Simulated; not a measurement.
# What other settings do to the phonons of NaCSeN (built on the sites of a database entry of NaCNO)

Which inputs matter for the phonons of NaCSeN (built on the sites of a database entry of NaCNO), and which break the run?

Main program and level: unnamed code; DFT PBEsol, scalar-relativistic, plane waves, PAW.

Most raw output is cut from this account.

The structure was built from a prototype and need not be the compound's stable phase.

## 1. The starting structure

The structure is trigonal, space group R3m (No. 160). Conventional cell: a = 4.213 Å, b = 4.213 Å, c = 16.881 Å, α = 90.00°, β = 90.00°, γ = 120.00°. Nearest to Na lie 3 N at 2.62 Å and 3 Se at 2.97 Å. Nearest to C lie 1 N at 1.19 Å and 1 Se at 1.77 Å. Nearest to N lie 1 C at 1.19 Å and 3 Na at 2.62 Å. Se has 1 C at 1.77 Å and 3 Na at 2.97 Å nearest. Farther neighbours and most contacts between anions are not listed.

Coordinates:

```cif
data_structure
_symmetry_space_group_name_H-M 'R3m:H'
_symmetry_Int_Tables_number 160
_cell_length_a 4.2125
_cell_length_b 4.2125
_cell_length_c 16.8810
_cell_angle_alpha 90.000
_cell_angle_beta 90.000
_cell_angle_gamma 120.000
_cell_volume 259.43
loop_
_atom_site_label
_atom_site_type_symbol
_atom_site_symmetry_multiplicity
_atom_site_Wyckoff_symbol
_atom_site_fract_x
_atom_site_fract_y
_atom_site_fract_z
_atom_site_occupancy
Na1 Na 3 a 0.33333 0.66667 0.14378 1
C1 C 3 a 0.00000 0.00000 0.01568 1
N1 N 3 a 0.00000 0.00000 0.08613 1
Se1 Se 3 a 0.66667 0.33333 0.24441 1
```

## 2. Zone-centre response

The cell comes from relaxations at this level that are not shown. The zone centre comes first: it holds the modes that light can see, as far as symmetry allows. The response to a homogeneous field gives the Born charges and the dielectric tensor, and its change with displacement the Raman tensors.

The input, input.yaml:

```yaml
crystal:
  lattice:
    - [2.1062654337, 1.2160529151, 5.627016546]
    - [-2.1062654337, 1.2160529151, 5.627016546]
    - [0.0, -2.4321058303, 5.627016546]
  atoms:
    - { symbol: Na, position: [0.522886027, 0.522886027, 0.522886027] }
    - { symbol: C, position: [-0.0156782734, -0.0156782734, -0.0156782734] }
    - { symbol: "N", position: [0.9138691333, 0.9138691333, 0.9138691333] }
    - { symbol: Se, position: [0.0889231133, 0.0889231133, 0.0889231133] }
kpoints:
  mp_grid: { grid: [6, 6, 6] }
hamiltonian:
  xc: pbesol
scf:
  occupations: { method: fixed }
output:
  eigenvalues: true
phonons:
  method: dfpt
  dielectric: true
  rigid_motions: translations
  raman: true
```

Command:

```console
$ dft run input.yaml --threads 4 --pin off --max-ram 14336MiB --backend cpu --events-out ev --progress --plain --runs-dir out
```

Wall time 3.1 min (4 threads of Arm Neoverse V2, shared host); peak memory 1.4 GiB; 12 min of CPU time.

This step gave:

- gap on the k-mesh: 3.082 eV
- volume per atom: 21.62 Å³
- sum-rule residual before enforcement: 2.39e-4 eV/Å²
- miss of the charge sum rule: 0.001498 e
- estimated error of the dielectric tensor: 0.009823
- estimated error of the Born charges: 0.01721 e
- point group: 3m
- highest optical mode at the zone centre (no LO-TO term): 2019 cm⁻¹
- lowest optical zone-centre mode: 47.28 cm⁻¹
- mean high-frequency dielectric constant: 2.954
- largest Born charge (third of the trace): -1.262 e
- mean static dielectric constant: 8.304
- top of the zone-centre spectrum with the field: 2056 cm⁻¹

Without the LO-TO term. Patterns of degenerate modes are one choice out of their space. Modes at Γ, with each element's share of the kinetic energy:

```
mode  frequency (cm⁻¹)  symmetry  Na %  C %  N %  Se %
   1               0.0  acoustic    18    9   11    62
   2               0.0  acoustic    18    9   11    62
   3               0.0  acoustic    18    9   11    62
   4              47.3         E     1   15   59    26
   5              47.3         E     1   15   59    26
   6             127.9        A1    82    1    2    15
   7             139.1         E    81    4    4    10
   8             139.1         E    81    4    4    10
   9             423.3         E     0   72   26     2
  10             423.3         E     0   72   26     2
  11             620.5        A1     0   29   48    23
  12            2019.4        A1     0   61   39     0
```

Displacements in mode 4 (47.3 cm⁻¹), the largest set to 1:
```
Na1  0.00  0.08  0.00
C2   0.00  0.54  0.00
N3   0.00  1.00  0.00
Se4  0.00 -0.28  0.00
```

Displacements in mode 10 (423.3 cm⁻¹), the largest set to 1:
```
Na1  0.00  0.03  0.00
C2   0.00  1.00  0.00
N3   0.00 -0.56  0.00
Se4  0.00 -0.06  0.00
```

Before it was imposed, the acoustic sum rule was missed by 2.4e-4 eV/Å² and the charge sum rule by 0.0015 e. Small misses are needed for a sound result but don't prove that mesh and cutoff are converged. The lowest optical mode is real, 47.3 cm⁻¹.

## 3. The dispersion

Stability and thermal properties need the whole zone. Linear response on a 3×3×3 q mesh gives force constants as far as a supercell of that size would, and the tensors from the zone-centre run are typed in so that the long-range dipole term is interpolated apart.

input.yaml, the sections that differ from step 2:

```yaml
phonons:
  method: dfpt
  qmesh: [3, 3, 3]
  temperatures: { t_max: 1000, t_step: 50 }
  qpath:
    path:
      - [[0.0, 0.0, 0.0], [-0.5, -0.5, -0.5], [-0.5, -0.19780227, -0.80219773]]
      - [[-0.19780227, 0.19780227, -0.5], [0.0, 0.0, -0.5], [0.0, 0.0, 0.0], [0.0, 0.34890114, -0.34890114]]
      - [[-0.34890114, 0.0, -0.65109886], [-0.5, 0.0, -0.5], [0.0, 0.0, 0.0]]
    npoints: 10
  non_analytic_term:
    high_frequency_dielectric_tensor: [[2.4636, 0.0, 0.0], [0.0, 2.4636, 0.0], [0.0, 0.0, 3.9348]]
    born_effective_charges:
      - { species: Na, tensor: [[1.1066, 0.0, 0.0], [0.0, 1.1066, 0.0], [0.0, 0.0, 1.5445]] }
      - { species: C, tensor: [[-0.2745, 0.0, 0.0], [0.0, -0.2745, 0.0], [0.0, 0.0, 2.561]] }
      - { species: "N", tensor: [[-0.5862, 0.0, 0.0], [0.0, -0.5862, 0.0], [0.0, 0.0, -2.6128]] }
      - { species: Se, tensor: [[-0.2459, 0.0, 0.0], [0.0, -0.2459, 0.0], [0.0, 0.0, -1.4927]] }
    source: "zone-centre run at this cell"
# crystal, kpoints, hamiltonian, scf, output: as in step 2
```

Run time: 6.9 min. Hardware: 4 threads; peak memory 1.3 GiB; 27 min of CPU time.

Numbers from this step:

```yaml
sum_rule_residual_before_enforcement: 6.30e-5 eV/Å²
lowest_frequency_on_the_path: -29.94 cm⁻¹
highest_frequency_on_the_path_or_at_a_solved_wavevector: 2056 cm⁻¹
lowest_mode_on_the_q_mesh_acoustic_modes_at_gamma_apart: -28.97 cm⁻¹
```

Frequencies (cm⁻¹) solved at each irreducible wavevector; negative means imaginary. Frequencies by wavevector, by row:

```
q in reciprocal lattice units  star  mode 1  mode 2  mode 3  mode 4  mode 10  mode 11  mode 12
                        0 0 0     1       0       0       0    47.3    423.3    620.5     2019
                   0 0 0.3333     6     -29    33.8      59      63    425.9    616.7     2004
              0 0.3333 0.3333     6    17.9    39.3    49.6    88.8    430.5    615.8     2010
             0 0.3333 -0.3333     6    36.8    46.8    55.7    98.8    429.9    614.2     1997
         0.3333 0.3333 0.3333     2   -18.8   -18.8      70      70    417.8    618.8     2055
        0.3333 0.3333 -0.3333     6    -9.8    47.3    75.9    81.6    424.9    615.1     2015
```

Symmetry leaves 6 wavevectors to solve. The lowest mode among them, the acoustic zeros apart, lies at q = (0, 0, 0.333) and is imaginary, 29.0i cm⁻¹, so the energy falls along it.

## 4. Test: Raman on, field off

The change under test: Raman on, field off. Against the base run the input also has no q mesh and a cap on SCF iterations.

input.yaml, the sections that differ from step 3:

```yaml
scf:
  occupations: { method: fixed }
  max_iter: 80
phonons:
  method: dfpt
  dielectric: false
  raman: true
# crystal, kpoints, hamiltonian, output: as in step 3
```

Run time: 0.02 s. Hardware: 4 threads; peak memory 0.03 GiB.

The input was rejected at the start.

The program's message: “Error: invalid value for `phonons.raman`: set without dielectric: true under method: dfpt — Raman tensors are formed of the response to a field; remove raman, or set dielectric: true”

The fault put into the input: Raman tensors without the field response.

## 5. Test: Methfessel-Paxton smearing 0.05 eV

The change under test: Methfessel-Paxton smearing 0.05 eV. Smearing changes how the states near the Fermi level or the gap screen a displacement. Against the base run the input also has a 2×2×2 q mesh and no typed dielectric and Born tensors.

input.yaml, the sections that differ from step 4:

```yaml
scf:
  occupations: { method: methfessel_paxton, width: 0.05 }
phonons:
  method: dfpt
  qmesh: [2, 2, 2]
  temperatures: { t_max: 1000, t_step: 50 }
  qpath:
    path:
      - [[0.0, 0.0, 0.0], [-0.5, -0.5, -0.5], [-0.5, -0.19780227, -0.80219773]]
      - [[-0.19780227, 0.19780227, -0.5], [0.0, 0.0, -0.5], [0.0, 0.0, 0.0], [0.0, 0.34890114, -0.34890114]]
      - [[-0.34890114, 0.0, -0.65109886], [-0.5, 0.0, -0.5], [0.0, 0.0, 0.0]]
    npoints: 10
# crystal, kpoints, hamiltonian, output: as in step 4
```

The job ended after 2.9 min (4 threads; peak memory 0.97 GiB).

This step gave:

```
sum-rule residual before enforcement                  : 7.40e-5 eV/Å²
miss of the charge sum rule                           : 3.10e-5 e
lowest frequency on the path                          : -31.85 cm⁻¹
mean high-frequency dielectric constant               : 2.953
lowest mode on the q mesh (acoustic modes at Γ apart) : -31.85 cm⁻¹
```

Frequencies (cm⁻¹) solved at each irreducible wavevector; negative means imaginary. Frequencies by wavevector, by row:

```
q in reciprocal lattice units  star  mode 1  mode 2  mode 3  mode 4  mode 10  mode 11  mode 12
                        0 0 0     1       0       0       0    47.3    423.3    620.5     2019
                     0 0 -0.5     3   -31.9    53.1    54.7    66.5    426.8    615.5     1998
                  0 -0.5 -0.5     3    17.8    45.9    48.5    99.4    433.4    614.1     2004
               -0.5 -0.5 -0.5     1   -17.5   -17.5    74.2    74.2    415.9    618.2     2055
```

Without the LO-TO term. Patterns of degenerate modes are one choice out of their space. The modes at Γ (shares of kinetic energy by element, %):

(Unchanged from step 2.)

With Methfessel-Paxton smearing 0.05 eV the modes at Γ move by less than 0.1 cm⁻¹. The gap is many times the width, so the smearing changes the occupations by next to nothing.

## 6. Results

| Quantity | Value |
| --- | --- |
| highest optical mode at the zone centre (no LO-TO term), base | 2019 cm⁻¹ |
| lowest optical zone-centre mode, base | 47.3 cm⁻¹ |
| highest optical mode at the zone centre (no LO-TO term), Methfessel-Paxton smearing 0.05 eV | 2019 cm⁻¹ |
| lowest optical zone-centre mode, Methfessel-Paxton smearing 0.05 eV | 47.3 cm⁻¹ |

What this shows: With Raman on, field off the run was refused at the start: Raman tensors without the field response. With Methfessel-Paxton smearing 0.05 eV the modes at Γ move by less than 0.1 cm⁻¹. The gap is many times the width, so the smearing changes the occupations by next to nothing. The base run itself has imaginary modes: it ran to its end, but the structure is not a minimum. The program warns that the interpolation holds no quadrupole term, so branches close to Γ can be off in this crystal. The starting cell was built on a prototype and not taken from a measurement, so the phase need not exist. These are harmonic frequencies at zero temperature: anharmonic shifts, linewidths and thermal expansion are left out.

[Logs are printed without paths, hosts, clocks, repeated set-up lines and the standing remarks that a program may print on its own settings, such as how far it seeks lower states.]

[Hosts, paths, dates, database ids (printed as entryN), source tags and the programs' standing remarks are cut or masked in the printed files.]
